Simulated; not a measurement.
# Simulated STM of 1T-PtSSe, 2 layers, AB

What would an STM show on 1T-PtSSe, 2 layers, AB at several biases?

Calculated with an electronic-structure code; plane-wave DFT, LDA, built-in PAW, in the first sound run; inputs show where later runs differ.

### Step 1. Starting point

The cell holds 6 atoms: 2 Se, 2 Pt and 2 S. Cell: a = 3.660 Å, b = 3.660 Å, c = 45.595 Å, α = 90.0°, β = 90.0°, γ = 120.0°. Vacuum lies along c.

### Step 2. Relaxing the slab

The starting cell is a guess, so the in-plane lattice and the atoms are relaxed first, with the slab cut off from its images along the normal.

input.yaml

```yaml
crystal:
  lattice:
    - [3.66, 0.0, 0.0]
    - [-1.83, 3.1696529779, 0.0]
    - [0.0, 0.0, 45.5948152947]
  atoms:
    - { symbol: Se, position: [0.6666666667, 0.3333333333, 0.4200038947] }
    - { symbol: Pt, position: [0.0, 0.0, 0.4469363529] }
    - { symbol: S, position: [0.3333333333, 0.6666666667, 0.4665532147] }
    - { symbol: Se, position: [0.0, 0.0, 0.5334467853] }
    - { symbol: Pt, position: [0.3333333333, 0.6666666667, 0.5603792435] }
    - { symbol: S, position: [0.6666666667, 0.3333333333, 0.5799961053] }
  periodic: [true, true, false]
kpoints:
  mp_grid: { grid: [9, 9, 1] }
hamiltonian:
  xc: lda
scf:
  occupations: { method: fermi_dirac, width: 0.05 }
  convergence: { dr2_threshold: 1.0e-09 }
relax:
  f_tol: 0.015
  max_steps: 90
  cell: {}
output:
  write_potential: true
  write_density: true
  volumetric_format: npy
```

Started as:

```bash
> dft run input.yaml --threads 4 --pin off --max-ram 6144MiB --backend cpu --events-out ev --progress --plain --runs-dir out
```

Numbers of over 12 decimals in the logs are rounded to 6 here.

Log:

```text
Warning: relax.cell: scf.convergence.dr2_threshold = 1e-9 eV is looser than the 2.00594672303e-10 eV advised for a relaxation that steers and ends on the stress (1e-10 eV for each atom of the cell: 6, times the square of relax.cell.stress_2d_tol = 0.05 N/m over 17.3 Å (the atoms' height at the walk's start and 5 Å past either face), 2.891e-2 GPa, over a crystal's default 0.05). What an SCF threshold leaves in a stress goes as its square root, and in the free energy as the threshold itself, and one threshold admits the most on a small cell: [figures from the program's tests cut] Set scf.convergence.dr2_threshold to 2.00594672303e-10 eV or tighter. [rest of the remark cut]
Engine: dft, aarch64-unknown-linux-gnu
Pseudopotentials: kind: paw
Pseudopotential: Se, paw, valence charge 16, recommended cutoff 420 eV (normal), Se.paw
Pseudopotential: Pt, paw, valence charge 18, recommended cutoff 420 eV (normal), Pt.paw
Pseudopotential: S, paw, valence charge 6, recommended cutoff 420 eV (normal), S.paw
Functional definition: SPW92
  exchange = slater_x
  correlation = pw_c
Crystal: 6 atoms, lattice volume = 528.942 Å³
Basis set: ecut = 420 eV, 10257 PW (Γ)
Bands: 48, of which v1, the nominal top of the filled ones, is band 40 counted from 1 (39 counted from 0)
Symmetry: 6 space group operations
Space group: P3m1 (ITA 156), of the structure as read, at distance tolerance 8.1e-5 Å
k-points: 12 of 81 (time reversal used)
Non-local potential: Se, projectors of the file, l = 0: 2, l = 1: 2, l = 2: 3, l = 3: 1
Non-local potential: Pt, projectors of the file, l = 0: 3, l = 1: 2, l = 2: 2, l = 3: 1
Non-local potential: S, projectors of the file, l = 0: 2, l = 1: 2, l = 2: 2
PAW form: soft (Blöchl's): semilocal exchange-correlation on the pseudo side does not see the compensation charge
PAW frozen core: Se, regenerated for the run's functional, and the local potential with it (the file was generated under x = pbe(κ = 0.804, μ = 0.219515), c = pbe(β = 0.066725))
PAW frozen core: Pt, regenerated for the run's functional, and the local potential with it (the file was generated under x = pbe(κ = 0.804, μ = 0.219515), c = pbe(β = 0.066725))
PAW frozen core: S, regenerated for the run's functional, and the local potential with it (the file was generated under x = pbe(κ = 0.804, μ = 0.219515), c = pbe(β = 0.066725))
PAW one-centre angular grid: Se, 590 points (default); XC on 64 Gauss nodes
PAW one-centre angular grid: Pt, 590 points (default); XC on 64 Gauss nodes
PAW one-centre angular grid: S, 110 points (default); XC on 64 Gauss nodes
Initial density: superposition of atomic densities (neutral atoms: chi_scale 0, normalization atom), corrected by the library's trained network
Initial wavefunctions: pseudopotential atomic-orbital guess
Functional: x = slater, c = lda
SCF iter   1: F=—  HF=-36996.869927 eV  |F-HF|=—  |Δ(HF+E_count)|=         —  Δρ=3.30e-3  dr2=1.27e-1  ethr=1.77e-3  ⟨swp⟩=20.0  Hψ=4147  notcnv=0
preconditioner: auto → Resta (q_TF=auto, 1.991 Å⁻¹)  ε∞=2.2  [insulator: Δε(μ)=0.770 eV  Ē_g=9.726 eV  σ=0.050 eV  W_gap=1.00  n_scr=46 (ndim 8)  ℏωp=10.7 eV  f_vac=0.763  D(μ)=0.00/eV (n_scr^D=0)  ε∞_Penn≈2.2  vacuum switching on, ρ_ref=6.9e-3 e/Å³]
SCF iter   2: F=—  HF=-36996.860728 eV  |F-HF|=—  |Δ(HF+E_count)|=   9.20e-3  Δρ=2.28e-3  dr2=1.84e-1  ethr=1.59e-4  ⟨swp⟩=4.2  Hψ=1388  notcnv=0  defer=23
preconditioner: auto → LDOS  [insulator: Δε(μ)=0.462 eV  Ē_g=9.633 eV  σ=0.050 eV  W_gap=0.98  n_scr=46 (ndim 8)  ℏωp=10.7 eV  f_vac=0.762  D(μ)=0.10/eV (n_scr^D=2)  ε∞_Penn≈2.2  β→1.0]
SCF iter   3: F=—  HF=-36996.855993 eV  |F-HF|=—  |Δ(HF+E_count)|=   4.74e-3  Δρ=1.50e-3  dr2=4.29e-2  ethr=1.59e-4  ⟨swp⟩=3.8  Hψ=1058  notcnv=0  defer=23
SCF iter   4: F=—  HF=-36996.847139 eV  |F-HF|=—  |Δ(HF+E_count)|=   8.85e-3  Δρ=2.71e-4  dr2=8.94e-4  ethr=5.36e-5  ⟨swp⟩=2.8  Hψ=1106  notcnv=0  defer=24
SCF iter   5: F=—  HF=-36996.847136 eV  |F-HF|=—  |Δ(HF+E_count)|=   2.56e-6  Δρ=1.56e-4  dr2=7.72e-4  ethr=1.12e-6  ⟨swp⟩=3.3  Hψ=1236  notcnv=0  defer=24
SCF iter   6: F=—  HF=-36996.847055 eV  |F-HF|=—  |Δ(HF+E_count)|=   8.11e-5  Δρ=6.10e-5  dr2=9.78e-5  ethr=9.65e-7  ⟨swp⟩=2.3  Hψ=722  notcnv=0  defer=24
SCF iter   7: F=—  HF=-36996.847042 eV  |F-HF|=—  |Δ(HF+E_count)|=   1.30e-5  Δρ=2.24e-5  dr2=6.00e-6  ethr=1.22e-7  ⟨swp⟩=3.0  Hψ=961  notcnv=0  defer=24
SCF iter   8: F=—  HF=-36996.847183 eV  |F-HF|=—  |Δ(HF+E_count)|=   1.41e-4  Δρ=8.79e-6  dr2=4.28e-7  ethr=7.51e-9  ⟨swp⟩=3.2  Hψ=1184  notcnv=0  defer=24
SCF iter   9: F=—  HF=-36996.847183 eV  |F-HF|=—  |Δ(HF+E_count)|=   1.38e-8  Δρ=3.15e-6  dr2=5.15e-8  ethr=5.35e-10  ⟨swp⟩=3.1  Hψ=1183  notcnv=0  defer=24
SCF iter  10: F=—  HF=-36996.847183 eV  |F-HF|=—  |Δ(HF+E_count)|=   6.10e-9  Δρ=1.05e-6  dr2=6.66e-9  ethr=6.43e-11  ⟨swp⟩=3.1  Hψ=1060  notcnv=0  defer=24
SCF iter  11: F=-36996.847183 eV  HF=-36996.847183 eV  |F-HF|=1.75e-10  |Δ(HF+E_count)|=  2.33e-10  Δρ=4.22e-7  dr2=7.48e-10  ethr=1.25e-12  ⟨swp⟩=10.1  Hψ=4921  notcnv=0
SCF 1 converged in 11 iterations: F = -36996.847183 eV  dr2 = 7.48e-10
  greatest PAW one-centre occupation: 1.000 electrons in one spin orbital (limit 2), on the Se atom at site 3 (counted from 0), in its partial waves of l = 2
relax step   1: F+E_penalty+E_count = -36996.84718283 eV  Δ(F+E_penalty+E_count) = +0.000e0 eV  max|allowed force component| = 2.950e0 eV/Å  Δτ_max = 0.0000 Å  P = +10.009 N/m  Ω = 528.942 Å³  fix = [c, alpha, beta]  reactions: c +0.000 N/m  (11 SCF iters, accepted)
Crystal: 6 atoms, lattice volume = 524.913 Å³
Basis set: ecut = 420 eV, 10065 PW (Γ)
Initial density: handed on by an earlier stage of this run
Initial wavefunctions: those handed on with the density
iter 1 solved again at ethr=2.30e-4 eV; its pass at ethr=3.10e-3 eV (dr2=1.84e-1 eV) is discarded
SCF iter   1: F=—  HF=-36997.698153 eV  |F-HF|=—  |Δ(HF+E_count)|=         —  Δρ=8.21e-3  dr2=1.88e-1  ethr=2.30e-4  ⟨swp⟩=2.9  Hψ=3794  notcnv=0
preconditioner: auto → Resta (q_TF=auto, 1.994 Å⁻¹)  ε∞=2.4  [insulator: Δε(μ)=0.654 eV  Ē_g=9.171 eV  σ=0.050 eV  W_gap=1.00  n_scr=34 (ndim 8)  ℏωp=10.8 eV  f_vac=0.755  D(μ)=0.01/eV (n_scr^D=0)  ε∞_Penn≈2.4  vacuum switching on, ρ_ref=6.1e-3 e/Å³]
SCF iter   2: F=—  HF=-36997.685640 eV  |F-HF|=—  |Δ(HF+E_count)|=   1.25e-2  Δρ=4.62e-3  dr2=3.96e-1  ethr=2.30e-4  ⟨swp⟩=4.4  Hψ=1359  notcnv=0  defer=13
SCF iter   3: F=—  HF=-36997.676864 eV  |F-HF|=—  |Δ(HF+E_count)|=   8.78e-3  Δρ=3.59e-3  dr2=3.28e-1  ethr=2.30e-4  ⟨swp⟩=4.8  Hψ=1060  notcnv=0  defer=21
[...]
SCF iter   7: F=—  HF=-36997.694392 eV  |F-HF|=—  |Δ(HF+E_count)|=   2.01e-4  Δρ=9.03e-5  dr2=7.64e-5  ethr=9.47e-7  ⟨swp⟩=2.5  Hψ=802  notcnv=0  defer=20
SCF iter   8: F=—  HF=-36997.694381 eV  |F-HF|=—  |Δ(HF+E_count)|=   1.14e-5  Δρ=3.58e-5  dr2=1.06e-5  ethr=9.55e-8  ⟨swp⟩=3.2  Hψ=975  notcnv=0  defer=20
SCF iter   9: F=—  HF=-36997.694370 eV  |F-HF|=—  |Δ(HF+E_count)|=   1.11e-5  Δρ=1.96e-5  dr2=4.53e-6  ethr=1.32e-8  ⟨swp⟩=3.0  Hψ=1042  notcnv=0  defer=20
SCF iter  10: F=—  HF=-36997.694514 eV  |F-HF|=—  |Δ(HF+E_count)|=   1.44e-4  Δρ=4.61e-6  dr2=9.74e-8  ethr=5.66e-9  ⟨swp⟩=2.9  Hψ=909  notcnv=0  defer=19
SCF iter  11: F=—  HF=-36997.694514 eV  |F-HF|=—  |Δ(HF+E_count)|=   5.96e-8  Δρ=1.84e-6  dr2=2.16e-8  ethr=1.22e-10  ⟨swp⟩=3.0  Hψ=1246  notcnv=0  defer=19
SCF iter  12: F=—  HF=-36997.694514 eV  |F-HF|=—  |Δ(HF+E_count)|=   7.73e-9  Δρ=9.80e-7  dr2=1.22e-8  ethr=2.71e-11  ⟨swp⟩=2.9  Hψ=1125  notcnv=0  defer=19
SCF iter  13: F=—  HF=-36997.694514 eV  |F-HF|=—  |Δ(HF+E_count)|=  8.29e-10  Δρ=4.53e-7  dr2=9.24e-9  ethr=1.52e-11  ⟨swp⟩=3.1  Hψ=933  notcnv=0  defer=19
SCF iter  14: F=-36997.694514 eV  HF=-36997.694514 eV  |F-HF|=2.62e-10  |Δ(HF+E_count)|=  5.68e-10  Δρ=1.46e-7  dr2=5.51e-10  ethr=1.25e-12  ⟨swp⟩=10.2  Hψ=4308  notcnv=0
SCF 3 converged in 14 iterations: F = -36997.694514 eV  dr2 = 5.51e-10
relax step   3: F+E_penalty+E_count = -36997.69451424 eV  Δ(F+E_penalty+E_count) = -3.970e-2 eV  max|allowed force component| = 8.351e-2 eV/Å  Δτ_max = 0.1944 Å  P = -1.550 N/m  Ω = 514.953 Å³  energy of the carried Pulay correction = +7.284e-4 eV  fix = [c, alpha, beta]  reactions: c -0.000 N/m  (14 SCF iters, accepted)
[...]
relax step   4: F+E_penalty+E_count = -36997.69810512 eV  Δ(F+E_penalty+E_count) = -3.591e-3 eV  max|allowed force component| = 1.046e-1 eV/Å  Δτ_max = 0.0668 Å  P = +0.929 N/m  Ω = 505.585 Å³  energy of the carried Pulay correction = +1.227e-3 eV  fix = [c, alpha, beta]  reactions: c +0.000 N/m  (15 SCF iters, accepted)
[...]
relax step   5: F+E_penalty+E_count = -36997.70141623 eV  Δ(F+E_penalty+E_count) = -3.311e-3 eV  max|allowed force component| = 1.138e-2 eV/Å  Δτ_max = 0.0273 Å  P = -0.002 N/m  Ω = 509.883 Å³  energy of the carried Pulay correction = +9.972e-4 eV  fix = [c, alpha, beta]  reactions: c -0.000 N/m  (11 SCF iters, accepted)
Initial wavefunctions: pseudopotential atomic-orbital guess (no wavefunctions were taken with the density)
iter 1 solved again at ethr=1.96e-7 eV; its pass at ethr=3.10e-3 eV (dr2=1.57e-4 eV) is discarded
SCF iter   1: F=—  HF=-36997.700418 eV  |F-HF|=—  |Δ(HF+E_count)|=         —  Δρ=2.44e-5  dr2=4.14e-7  ethr=1.96e-7  ⟨swp⟩=5.5  Hψ=6383  notcnv=0
preconditioner: auto → Resta (q_TF=auto, 2.004 Å⁻¹)  ε∞=2.4  [insulator: Δε(μ)=0.832 eV  Ē_g=9.251 eV  σ=0.050 eV  W_gap=1.00  n_scr=28 (ndim 8)  ℏωp=10.9 eV  f_vac=0.748  D(μ)=0.00/eV (n_scr^D=0)  ε∞_Penn≈2.4  vacuum switching on, ρ_ref=6.2e-3 e/Å³]
SCF iter   2: F=—  HF=-36997.700549 eV  |F-HF|=—  |Δ(HF+E_count)|=   1.31e-4  Δρ=1.26e-5  dr2=1.41e-7  ethr=5.17e-10  ⟨swp⟩=4.0  Hψ=1657  notcnv=0
SCF iter   3: F=—  HF=-36997.700549 eV  |F-HF|=—  |Δ(HF+E_count)|=   5.31e-8  Δρ=4.25e-6  dr2=4.35e-7  ethr=1.76e-10  ⟨swp⟩=3.0  Hψ=1146  notcnv=0  recentre
SCF iter   4: F=—  HF=-36997.700549 eV  |F-HF|=—  |Δ(HF+E_count)|=   2.29e-8  Δρ=2.53e-6  dr2=1.04e-7  ethr=1.76e-10  ⟨swp⟩=3.1  Hψ=974  notcnv=0
SCF iter   5: F=—  HF=-36997.700549 eV  |F-HF|=—  |Δ(HF+E_count)|=   5.36e-9  Δρ=4.90e-7  dr2=1.14e-9  ethr=1.30e-10  ⟨swp⟩=1.8  Hψ=738  notcnv=0
SCF iter   6: F=-36997.700549 eV  HF=-36997.700549 eV  |F-HF|=3.57e-10  |Δ(HF+E_count)|=  1.82e-10  Δρ=2.63e-7  dr2=3.47e-10  ethr=1.25e-12  ⟨swp⟩=16.4  Hψ=4639  notcnv=0
SCF 6 converged in 6 iterations: F = -36997.700549 eV  dr2 = 3.47e-10
relax step   6: F+E_penalty+E_count = -36997.70054911 eV  Δ(F+E_penalty+E_count) = +8.671e-4 eV  max|allowed force component| = 1.136e-2 eV/Å  Δτ_max = 0.0000 Å  P = -0.006 N/m  Ω = 509.883 Å³  fix = [c, alpha, beta]  reactions: c -0.000 N/m  stress off target by 5.88e-3 N/m on what of the cell is left free  SCF on the basis re-selected at this cell (its energy is not comparable with the rows above)  (6 SCF iters)
basis re-selected at this cell: Δ(F+E_penalty+E_count) = +8.671e-4 eV, ΔP = -0.004 N/m vs the last step (what re-selecting the basis moved, of the pressure what is left beyond the Pulay correction that the steps carried, after the strain that the cell walked since its last selection, with what the two solves' SCF thresholds leave and, on support functions, any second-order correction that the steps lacked; it is no m [...]
WARN: The output density's exchange-correlation potential varies sharply where the density is thin. Do not read a vacuum level from v_tot or v_xc, or from such a field of the output density. On a cell that repeats whose density bears no net charge and no dipole along the vacuum's axis use v_es (v_loc + v_h of the components); under efield.dipole_correction with no amplitude use v_es + v_field, which holds any externa [...]
SCF converged after 6 iterations
Free energy (F): -36997.700549 eV
Harris-Foulkes:  -36997.700549 eV  (|F-HF|=3.57e-10)
Internal energy: -36997.700491 eV  (E = F + TS)
E sigma→0 (E₀):  -36997.700520 eV
Entropy (-TS):   -0.000058 eV (-0.010 meV/atom)
Fermi energy:    -5.323043 eV
--- Per-component energies (eV) ---
  E_band       = -2691.483040
  E_kinetic    = 1730.585573
  E_local      = -428503.445907  (includes V_loc(G=0)·N_el)
  E_nonlocal   = -706.234031
  E_hartree    = 212971.234674
  E_xc         = -921.407368
  E_vxc        = -979.186168  (∫ρ·V_xc dr)
  E_paw        = -23147.353559  (= ΣΔE_a)
  E_vpaw       = -175.666872  (= ΣTr[D̂ρ^β])
  E_aug_tail   = -0.000865  (compensation charges beyond the density's cutoff)
  E_ewald      = 201573.252133
  E_core_change = 5.668859  (= ΣΔE_core)
  E_smearing   = -0.000058  (= −TS)
  E_closure    = -0.000000  (closes the sum)
  Σ components = -36997.700549   (vs F -36997.700549, Δ=0.00e0)
--- Forces (eV/Å), atoms counted from 1 ---
  atom   1  Se     0.00000000     0.00000000    -0.00656795
  atom   2  Pt    -0.00000000    -0.00000000     0.01141484
  atom   3  S     -0.00000000    -0.00000000    -0.00032591
  atom   4  Se     0.00000000     0.00000000    -0.00989139
  atom   5  Pt    -0.00000000    -0.00000000     0.00695660
  atom   6  S     -0.00000000    -0.00000000    -0.00125242
  max |Σ_I F_I| component: 3.34e-4 eV/Å
--- 2D stress c σ (N/m, compression-positive) ---
       -0.005882       0.000000      -0.000000
        0.000000      -0.005882      -0.000000
       -0.000000      -0.000000      -0.000000
  P = ½ c Tr σ = -0.0059 N/m
--- Band table (eV; the first three rows and the last of 12) ---
  k-point 0: bands = [... 36 lower, -6.5877, -6.1003, -6.0998, -6.0998, -3.2262, -3.2262, -2.7393, -2.7393, ... 4 higher]
  k-point 1: bands = [... 36 lower, -6.5606, -6.0708, -6.0037, -5.7333, -4.0460, -3.5287, -3.4461, -2.9458, ... 4 higher]
  k-point 2: bands = [... 36 lower, -6.7380, -6.2473, -6.1560, -5.9941, -4.8715, -4.1967, -3.7068, -3.1876, ... 4 higher]
  k-point 11: bands = [... 36 lower, -7.4759, -7.1692, -6.9805, -6.7269, -4.7576, -4.6417, -3.9134, -3.7735, ... 4 higher]
  the weakly bound empty levels are not read free of the cell's end (no_gap_told)
--- Relaxed structure (5 steps of the walk, 5 accepted, 1 SCFs on fresh bases) ---
  F+E_penalty+E_count = -36997.70054911 eV   max|allowed force component| = 1.136e-2 eV/Å   (the final SCF, on the basis selected at the relaxed cell)
  cell:  # Å, volume = 509.8829 Å³
    - [3.593455, 0, 0]
    - [-1.796727, 3.112023, 0]
    - [0, 0, 45.5948152947]
  atoms:
    - { symbol: Se, position: [0.666667, 0.333333, 0.413570] }
    - { symbol: Pt, position: [0, 0, 0.442609] }
    - { symbol: S, position: [0.333333, 0.666667, 0.468686] }
    - { symbol: Se, position: [0, 0, 0.532809] }
    - { symbol: Pt, position: [0.333333, 0.666667, 0.561795] }
    - { symbol: S, position: [0.666667, 0.333333, 0.587846] }
```

Elapsed: 51 s, on 4 threads of Arm Neoverse V2, shared host; peak memory 0.99 GiB.

The steps of the relaxation:

| step | energy less that of the first step (eV) | largest force component (eV/Å) | volume (Å³) |
| --- | --- | --- | --- |
| 1 | 0.0000 | 2.9501 | 528.94 |
| 2 | -0.8076 | 0.2533 | 524.91 |
| 3 | -0.8473 | 0.0835 | 514.95 |
| 4 | -0.8509 | 0.1046 | 505.58 |
| 5 | -0.8542 | 0.0114 | 509.88 |
| 6* | -0.8534 | 0.0114 | 509.88 |

Relaxation steps marked * repeat the geometry before them on a plane-wave basis chosen anew for their cell, so energy and pressure can jump there.

Forces are held to the 6 operations that the run works with; a distortion that breaks them can't arise in this run.

| cell as run | before | after | change |
| --- | --- | --- | --- |
| a (Å) | 3.660 | 3.593 | -1.8 % |
| b (Å) | 3.660 | 3.593 | -1.8 % |

The atoms that moved most (Å, along periodic axes as changes of fractional coordinates times the final cell, across vacuum about the mean position):

| atom | dx | dy | dz | length |
| --- | --- | --- | --- | --- |
| S6 | 0.000 | 0.000 | 0.358 | 0.358 |
| Se1 | 0.000 | 0.000 | -0.293 | 0.293 |
| Pt2 | 0.000 | 0.000 | -0.197 | 0.197 |
| S3 | 0.000 | 0.000 | 0.097 | 0.097 |
| Pt5 | 0.000 | 0.000 | 0.065 | 0.065 |
| Se4 | 0.000 | 0.000 | -0.029 | 0.029 |

The relaxed structure:

```xyz
6
Lattice="3.5935 0.0000 0.0000 -1.7967 3.1120 0.0000 0.0000 0.0000 45.5948" Properties=species:S:1:pos:R:3
Se    1.7967    1.0373   18.8567
Pt    0.0000    0.0000   20.1807
S     0.0000    2.0747   21.3697
Se    0.0000    0.0000   24.2933
Pt    0.0000    2.0747   25.6150
S     1.7967    1.0373   26.8027
```

The lattice constant a goes from 3.660 to 3.593 Å.

(Continued in part 2 of 4.)

[Logs are printed without paths, hosts, clocks, repeated set-up lines and the standing remarks that a program may print on its own settings, such as how far it seeks lower states.]

[Hosts, paths, dates, database ids (printed as entryN), source tags and the programs' standing remarks are cut or masked in the printed files.]
